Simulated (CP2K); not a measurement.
# Inner-shell spectrum of hydrogen cyanide dimer

Wanted: line positions and strengths at the N K and C K edges of hydrogen cyanide dimer.

Main program and level: CP2K 2026.2; linear-response TDDFT with core-valence separation, all-electron GAPW.

## (1) Set-up

Bond lengths: C1–N2 1.161 Å, C3–N4 1.161 Å, C1–H5 1.065 Å, C3–H6 1.065 Å. Angles: N2–C1–H5 179.9°, N4–C3–H6 179.6°.

## (2) Geometry

The start structure is a rough guess, built from the bonding pattern.

Input file run.inp:

```
&GLOBAL
  PROJECT mol
  RUN_TYPE GEO_OPT
  PRINT_LEVEL LOW
  PREFERRED_DIAG_LIBRARY SCALAPACK
&END GLOBAL
&MOTION
  &GEO_OPT
    OPTIMIZER BFGS
    MAX_ITER 160
    MAX_FORCE 1.0E-3
    RMS_FORCE 6.0E-4
    MAX_DR 2.0E-2
    RMS_DR 1.0E-2
  &END GEO_OPT
&END MOTION
&FORCE_EVAL
  &DFT
    BASIS_SET_FILE_NAME BASIS_MOLOPT_UZH
    POTENTIAL_FILE_NAME POTENTIAL_UZH
    CHARGE 0
    &MGRID
      CUTOFF 320
      REL_CUTOFF 40
    &END MGRID
    &SCF
      EPS_SCF 1.0E-6
      MAX_SCF 60
    &END SCF
    &XC
      &XC_FUNCTIONAL PBE
      &END XC_FUNCTIONAL
    &END XC
  &END DFT
  &SUBSYS
    &CELL
      ABC 13 13 13
      PERIODIC XYZ
    &END CELL
    &TOPOLOGY
      &CENTER_COORDINATES
      &END CENTER_COORDINATES
    &END TOPOLOGY
    &COORD
      C    -2.022000    0.686300    0.446100
      N    -1.185400    0.548200   -0.346800
      C     1.975200   -0.669100   -0.441600
      N     2.785700   -1.149600    0.236400
      H    -2.789000    0.812500    1.174800
      H     1.235500   -0.228400   -1.068900
    &END COORD
    &KIND C
      BASIS_SET TZV2P-MOLOPT-PBE-GTH-q4
      POTENTIAL GTH-PBE-q4
    &END KIND
    &KIND N
      BASIS_SET TZV2P-MOLOPT-PBE-GTH-q5
      POTENTIAL GTH-PBE-q5
    &END KIND
    &KIND H
      BASIS_SET TZV2P-MOLOPT-PBE-GTH-q1
      POTENTIAL GTH-PBE-q1
    &END KIND
  &END SUBSYS
&END FORCE_EVAL
```

Launch:

```bash
$ OMP_NUM_THREADS=2 cp2k.psmp -i run.inp -o run.out
```

Numbers of over 12 decimals in the logs are rounded to 6 here.

Log:

```text
 [... set-up and first SCF ...]
    16 DIIS/Diag.  0.61E-07    1.5     0.00000013       -32.3760593365 -7.87E-12
  *** SCF run converged in    16 steps ***
  Electronic density on regular grids:        -19.9999999998        0.0000000002
  Core density on regular grids:               19.9999999988       -0.0000000012
  Total charge density on r-space grids:       -0.0000000010
  Total charge density g-space grids:          -0.0000000010
  Overlap energy of the core charge distribution:               1.3736e-05
[...]
Total charge density on r-space grids:       -0.0000000009
  Total charge density g-space grids:          -0.0000000009
  Overlap energy of the core charge distribution:               1.37771e-05
  Self energy of the core charge distribution:                -79.171063
  Core Hamiltonian energy:                                     23.394248
  Hartree energy:                                              32.383090
  Exchange-correlation energy:                                 -8.984377
  Total energy:                                               -32.378089
 ENERGY| Total FORCE_EVAL ( QS ) energy [hartree]            -32.378089
```

Wall time 8.6 min (2 threads of Arm Neoverse V1, shared host); peak memory 1.2 GiB.

The optimisation converged. Bond lengths (Å): C1–N2 1.159, C3–N4 1.160, C–H 1.075 to 1.083.

## (3) N K edge, PBEh(45%), aug-cc-pVDZ

These atoms are excited: N2 (bonded to C) and N4 (bonded to C).

Input file run.inp:

```
&GLOBAL
  PROJECT mol
  RUN_TYPE ENERGY
  PRINT_LEVEL LOW
  PREFERRED_DIAG_LIBRARY SCALAPACK
&END GLOBAL
&FORCE_EVAL
  &DFT
    BASIS_SET_FILE_NAME EMSL_BASIS_SETS
    POTENTIAL_FILE_NAME POTENTIAL
    AUTO_BASIS RI_XAS MEDIUM
    CHARGE 0
    &MGRID
      CUTOFF 300
      REL_CUTOFF 50
      NGRIDS 5
    &END MGRID
    &QS
      METHOD GAPW
    &END QS
    &POISSON
      PERIODIC NONE
      PSOLVER WAVELET
    &END POISSON
    &SCF
      SCF_GUESS ATOMIC
      EPS_SCF 1.0E-07
      MAX_SCF 60
    &END SCF
    &XC
      &XC_FUNCTIONAL
        &HYB_GGA_XC_PBEH
          _BETA 0.45
        &END HYB_GGA_XC_PBEH
      &END XC_FUNCTIONAL
      &HF
        FRACTION 0.45
        &MEMORY
          MAX_MEMORY 4800
        &END MEMORY
      &END HF
    &END XC
    &XAS_TDP
      &DONOR_STATES
        DEFINE_EXCITED BY_INDEX
        ATOM_LIST 2 4
        STATE_TYPES 1s 1s
        N_SEARCH 4
        LOCALIZE
      &END DONOR_STATES
      TAMM_DANCOFF T
      N_EXCITED 24
      GRID N 150 200
      &KERNEL
        RI_REGION 3
        &XC_FUNCTIONAL
          &HYB_GGA_XC_PBEH
            _BETA 0.45
          &END HYB_GGA_XC_PBEH
        &END XC_FUNCTIONAL
        &EXACT_EXCHANGE
          FRACTION 0.45
        &END EXACT_EXCHANGE
      &END KERNEL
    &END XAS_TDP
    &LOCALIZE
    &END LOCALIZE
  &END DFT
  &SUBSYS
    &CELL
      ABC 14 14 14
      PERIODIC NONE
    &END CELL
    &TOPOLOGY
      &CENTER_COORDINATES
      &END CENTER_COORDINATES
    &END TOPOLOGY
    &COORD
      C    -1.955527    0.710845    0.261869
      N    -0.985538    0.543300   -0.349583
      C     1.910868   -0.694891   -0.261598
      N     2.927713   -1.182965    0.009423
      H    -2.853811    0.862418    0.833507
      H     0.956295   -0.238708   -0.493618
    &END COORD
    &KIND C
      BASIS_SET aug-cc-pVDZ
      POTENTIAL ALL
    &END KIND
    &KIND N
      BASIS_SET aug-cc-pVDZ
      POTENTIAL ALL
    &END KIND
    &KIND H
      BASIS_SET aug-cc-pVDZ
      POTENTIAL ALL
    &END KIND
  &END SUBSYS
&END FORCE_EVAL
```

Log:

```text
[banner, memory and clock lines left out]
 [... set-up lines ...]
 [... banner ...]
 TOTAL NUMBERS AND MAXIMUM NUMBERS
  Total number of            - Atomic kinds:                                   3
                             - Atoms:                                          6
                             - Shell sets:                                    42
                             - Shells:                                        46
                             - Primitive Cartesian functions:                 82
                             - Cartesian basis functions:                    118
                             - Spherical basis functions:                    110
  Maximum angular momentum of the orbital basis functions:                     2
 SCF PARAMETERS         Density guess:                                    ATOMIC
                        max_scf:                                              60
                        max_scf_history:                                       0
                        max_diis:                                              4
                        eps_scf:                                        1.00E-07
                        eps_scf_history:                                0.00E+00
                        eps_diis:                                       1.00E-01
                        eps_eigval:                                     1.00E-05
                        level_shift [a.u.]:                             0.000000
                        Mixing method:                           DIRECT_P_MIXING
                        No outer SCF
 Extrapolation method: initial_guess
 Number of electrons:                                                         28
 Number of occupied orbitals:                                                 14
 Number of molecular orbitals:                                                14
 Number of orbital functions:                                                110
 Number of independent orbital functions:                                    110
 SCF WAVEFUNCTION OPTIMIZATION
  Step     Update method      Time    Convergence         Total energy    Change
     1 P_Mix/Diag. 0.40E+00    6.0     0.39376549      -187.0077053175 -1.87E+02
     2 P_Mix/Diag. 0.40E+00    2.7     0.22766625      -186.7607562029  2.47E-01
     3 P_Mix/Diag. 0.40E+00    2.8     0.12354225      -186.6778631893  8.29E-02
     4 P_Mix/Diag. 0.40E+00    2.8     0.07679436      -186.6525197673  2.53E-02
     5 DIIS/Diag.  0.10E-01    2.8     0.05546208      -186.6464417818  6.08E-03
     6 DIIS/Diag.  0.73E-02    2.7     0.01653574      -186.6508878104 -4.45E-03
     7 DIIS/Diag.  0.22E-01    2.7     0.02286596      -186.6501300305  7.58E-04
     8 DIIS/Diag.  0.11E-02    2.7     0.00095682      -186.6509814280 -8.51E-04
     9 DIIS/Diag.  0.73E-03    2.7     0.00024944      -186.6509822588 -8.31E-07
    10 DIIS/Diag.  0.54E-04    2.7     0.00003089      -186.6509825013 -2.42E-07
    11 DIIS/Diag.  0.77E-04    2.8     0.00001538      -186.6509825007  6.07E-10
    12 DIIS/Diag.  0.55E-05    2.8     0.00000279      -186.6509825025 -1.82E-09
    13 DIIS/Diag.  0.13E-05    2.7     0.00000074      -186.6509825025 -2.04E-11
    14 DIIS/Diag.  0.82E-06    2.8     0.00000041      -186.6509825025 -2.19E-12
    15 DIIS/Diag.  0.12E-05    2.8     0.00000026      -186.6509825025  1.99E-13
    16 DIIS/Diag.  0.13E-06    2.8     0.00000005      -186.6509825025 -1.42E-13
  *** SCF run converged in    16 steps ***
  Electronic density on regular grids:        -20.5546348290        7.4453651710
  Core density on regular grids:               28.0000000000       -0.0000000000
  Hard and soft densities (Lebedev):         -111.3206943039     -103.8753289036
  Total Rho_soft + Rho1_hard - Rho1_soft      -28.0000002293
  Total charge density (r-space):              -0.0000002293
  Total Rho_soft + Rho0_soft (g-space):        -0.0000002643
  Overlap energy of the core charge distribution:               5.32672e-05
  Self energy of the core charge distribution:               -156.645595
  Core Hamiltonian energy:                                    -29.117435
  Hartree energy:                                              58.311414
  Exchange-correlation energy:                                 -5.502484
  Hartree-Fock Exchange energy:                               -10.831628
  GAPW| Exc from hard and soft atomic rho1:                    -8.616729
  GAPW| local Eh = 1 center integrals:                        -34.248580
  Total energy:                                              -186.650983
  !===========================================================================!
  !                              XAS TDP                                      !
  !    Starting TDDFPT driven X-rays absorption spectroscopy calculations     !
  !===========================================================================!
  # Create and initialize the XAS_TDP environment
 LOCALIZE| The spread relative to a set of orbitals is computed
 LOCALIZE| Orbitals to be localized: Those with index between          1 and        4
 LOCALIZE| Spread defined by the Berry phase operator
 LOCALIZE| Optimal unitary transformation generated by Jacobi algorithm
  XAS_TDP| Reference calculation: Restricted Closed-Shell Kohn-Sham
  XAS_TDP| Tamm-Dancoff Approximation (TDA): On
  XAS_TDP| Transition Dipole Representation: VELOCITY
  XAS_TDP| EPS_PGF_XAS: 1.0E-05 (= EPS_PGF_ORB)
  XAS_TDP| EPS_FILTER: 1.0E-10
  XAS_TDP| Radial Grid(s) Info: Kind,  na,  nr
                                   N, 150, 200
  XAS_TDP| RI Region's Radius:  3.00 Ang
  XAS_TDP| XC Kernel Functional(s) used for the kernel:
 [... set-up lines ...]
  XAS_TDP| Exact Exchange Kernel: Yes
  EXACT_EXCHANGE| Scale: 0.450
  EXACT_EXCHANGE| Potential : Coulomb
  EXACT_EXCHANGE| EPS_SCREENING: 1.0E-08
  XAS_TDP| Overlap matrix occupation:  1.00
  # Localizing core orbitals for better identification
    Spread Functional     sum_in -w_i ln(|z_in|^2)    sum_in w_i(1-|z_in|^2)
                          sum_in w_i(1-|z_in|^2)/n
    Initial Spread (Berry) :                 0.3387376465        0.3384609402
                                             0.0846152351
    Localization by iterative Jacobi rotation
    Localization  for spin   1 converged in      1 iterations
    Spread Functional     sum_in -w_i ln(|z_in|^2)    sum_in w_i(1-|z_in|^2)
                          sum_in w_i(1-|z_in|^2)/n
    Total Spread (Berry) :                   0.3387359083        0.3384592049
                                             0.0846148012
  # Diagonalize localized MOs wrt the KS matrix in the subspace of each excited
    atom for better donor state identification.
  # Assign the relevant subset of the    4  lowest energy MOs to excited atoms
                    Associated    Associated        Distance to   MO spread (Ang^2)
  Spin  MO index    atom index     atom kind    MO center (Ang)   -w_i ln(|z_ij|^2)
     1         1             2             N          2.177E-04           1.984E-02
     1         2             4             N          2.225E-04           1.984E-02
  # Integrating the xc kernel on the atomic grids ...
      Excited atom, natoms in RI_REGION:
                 2                    4
                 4                    3
  # Computing the RI 3-center Coulomb integrals ...
  # Computing the RI 3-center Exchange integrals for batch    1(/   1) of 2 atoms of kind: N
  # Start of calculations for donor state of type 1s for atom   2 of kind N
    The following localized MO(s) have been associated with the donor state(s)
    based on the overlap with the components of a minimal STO basis:
                                             Spin   MO index     overlap(sum)
                                                1          1          0.99490
    The next best overlap for spin 1 is 0.00000 for MO with index    1
    Mulliken population analysis retricted to the associated MO(s) yields:
                                                  Spin  MO index     charge
                                                     1         1      0.995
    Calculations done:
    First singlet XAS excitation energy (eV):                395.662748
  # Start of calculations for donor state of type 1s for atom   4 of kind N
    The following localized MO(s) have been associated with the donor state(s)
    based on the overlap with the components of a minimal STO basis:
                                             Spin   MO index     overlap(sum)
                                                1          2          0.99350
    The next best overlap for spin 1 is 0.00000 for MO with index    1
    Mulliken population analysis retricted to the associated MO(s) yields:
                                                  Spin  MO index     charge
                                                     1         2      0.993
    Calculations done:
    First singlet XAS excitation energy (eV):                395.616540
  !===========================================================================!
  !     End of TDDFPT driven X-rays absorption spectroscopy calculations      !
  !===========================================================================!
 ENERGY| Total FORCE_EVAL ( QS ) energy [hartree]           -186.650983
```

Wall time 55 s (2 threads); peak memory 1.6 GiB; 89 s of CPU time.

110 basis functions. The leading line of an atom is its first one with 35 % of the strongest within 2.5 eV of its lowest line over the strength cut. The first lines with a strength over 0.0015, states within 0.01 eV together:

```
            atom  energy (eV)  states  strength, one atom
N2 (bonded to C)       395.66       2              0.1091
                       400.31       1              0.0035
                       401.08       1              0.0015
                       401.10       1              0.0016
                       402.31       1              0.0018
                       402.66       1              0.0069
                       403.91       1              0.0066
N4 (bonded to C)       395.62       2              0.1102
                       401.75       1              0.0068
                       401.79       1              0.0049
                       402.07       1              0.0055
                       403.21       1              0.0017
                       403.38       1              0.0059
                       403.65       1              0.0027
```

On this uncorrected scale the thresholds (GW2X ionisation energy less its shift, from the run below) lie at N2 402.1 and N4 400.7 eV; lines above them are discretised continuum.

Broadened with Gaussians of full width 0.5 eV, alike atoms added (oscillator strength per eV; rows of zeros left out):

```csv
E (eV),sum,N2,N4
395.00,0.005,0.002,0.003
395.25,0.077,0.030,0.047
395.50,0.327,0.150,0.177
395.75,0.358,0.189,0.170
396.00,0.102,0.060,0.041
396.25,0.007,0.005,0.003
399.25,0.001,0.000,0.001
399.50,0.002,0.000,0.002
399.75,0.001,0.000,0.001
400.00,0.003,0.003,0.000
400.25,0.007,0.007,0.000
400.50,0.005,0.005,0.000
400.75,0.003,0.002,0.000
401.00,0.006,0.005,0.000
401.25,0.007,0.005,0.002
401.50,0.014,0.002,0.011
401.75,0.028,0.003,0.025
402.00,0.025,0.003,0.022
402.25,0.015,0.006,0.009
402.50,0.014,0.012,0.002
402.75,0.013,0.012,0.001
403.00,0.009,0.005,0.005
403.25,0.017,0.004,0.013
403.50,0.021,0.006,0.015
403.75,0.023,0.014,0.010
404.00,0.028,0.021,0.007
404.25,0.023,0.019,0.004
404.50,0.010,0.009,0.002
404.75,0.008,0.007,0.001
405.00,0.011,0.010,0.001
405.25,0.007,0.005,0.001
405.50,0.001,0.001,0.000
405.75,0.001,0.000,0.001
406.00,0.008,0.000,0.008
406.25,0.015,0.001,0.015
406.50,0.010,0.001,0.008
406.75,0.007,0.002,0.005
```

## (4) GW2X correction, N K edge

Changed: GW2X switched on. The orbitals of the earlier run with this functional and basis are copied in, so most of the SCF is skipped.

Changes to run.inp since step 3:

```diff
@@ -25,3 +25,3 @@
     &SCF
-      SCF_GUESS ATOMIC
+      SCF_GUESS RESTART
       EPS_SCF 1.0E-07
@@ -64,2 +64,4 @@
       &END KERNEL
+      &GW2X
+      &END GW2X
     &END XAS_TDP
```

Log:

```text
 [... SCF ...]
 Total energy:                                              -186.650983
 [...]
  # Start of calculations for donor state of type 1s for atom   2 of kind N
    The following localized MO(s) have been associated with the donor state(s)
    based on the overlap with the components of a minimal STO basis:
                                             Spin   MO index     overlap(sum)
                                                1          1          0.99490
    The next best overlap for spin 1 is 0.00000 for MO with index    1
    Mulliken population analysis retricted to the associated MO(s) yields:
                                                  Spin  MO index     charge
                                                     1         1      0.995
    - GW2X correction for donor MO with spin  1 and MO index    1:
                             iteration                convergence (eV)
                                     1                       13.622242
                                     2                        3.447032
                                     3                        0.080373
                                     4                        0.000037
      Final GW2X shift for this donor MO (eV):   5.666349
    Calculations done:
    First singlet XAS excitation energy (eV):                401.329101
    Ionization potentials for XPS (GW2X):                    407.799893
  # Start of calculations for donor state of type 1s for atom   4 of kind N
    The following localized MO(s) have been associated with the donor state(s)
    based on the overlap with the components of a minimal STO basis:
                                             Spin   MO index     overlap(sum)
                                                1          2          0.99350
    The next best overlap for spin 1 is 0.00000 for MO with index    1
    Mulliken population analysis retricted to the associated MO(s) yields:
                                                  Spin  MO index     charge
                                                     1         2      0.993
    - GW2X correction for donor MO with spin  1 and MO index    2:
                             iteration                convergence (eV)
                                     1                       13.514285
                                     2                        3.437781
                                     3                        0.080577
                                     4                        0.000037
      Final GW2X shift for this donor MO (eV):   5.784441
    Calculations done:
    First singlet XAS excitation energy (eV):                401.400979
    Ionization potentials for XPS (GW2X):                    406.476703
  !===========================================================================!
  !     End of TDDFPT driven X-rays absorption spectroscopy calculations      !
  !===========================================================================!
 ENERGY| Total FORCE_EVAL ( QS ) energy [hartree]           -185.770426
```

Wall time 16 s (2 threads); peak memory 1.5 GiB; 25 s of CPU time.

The closing ENERGY line (-185.770 Ha) differs from the SCF total energy (-186.651 Ha); it is printed after the GW2X step and isn't used here.

Against PBEh(45%) in aug-cc-pVDZ, the leading lines move by +5.67 eV (N2, to 401.33) and +5.78 eV (N4, to 401.40).

| atom | GW2X shift (eV) | core ionisation energy (eV) | leading line (eV) | term value (eV) |
| --- | --- | --- | --- | --- |
| N2 | 5.67 | 407.80 | 401.33 | 6.47 |
| N4 | 5.78 | 406.48 | 401.40 | 5.08 |

(Continued in part 2 of 2.)

[Banner, clock and machine lines of the logs are left out without a mark of their own.]

[Logs are printed without paths, hosts, clocks, repeated set-up lines and the standing remarks that a program may print on its own settings, such as how far it seeks lower states.]

[Hosts, paths, dates, database ids (printed as entryN), source tags and the programs' standing remarks are cut or masked in the printed files.]
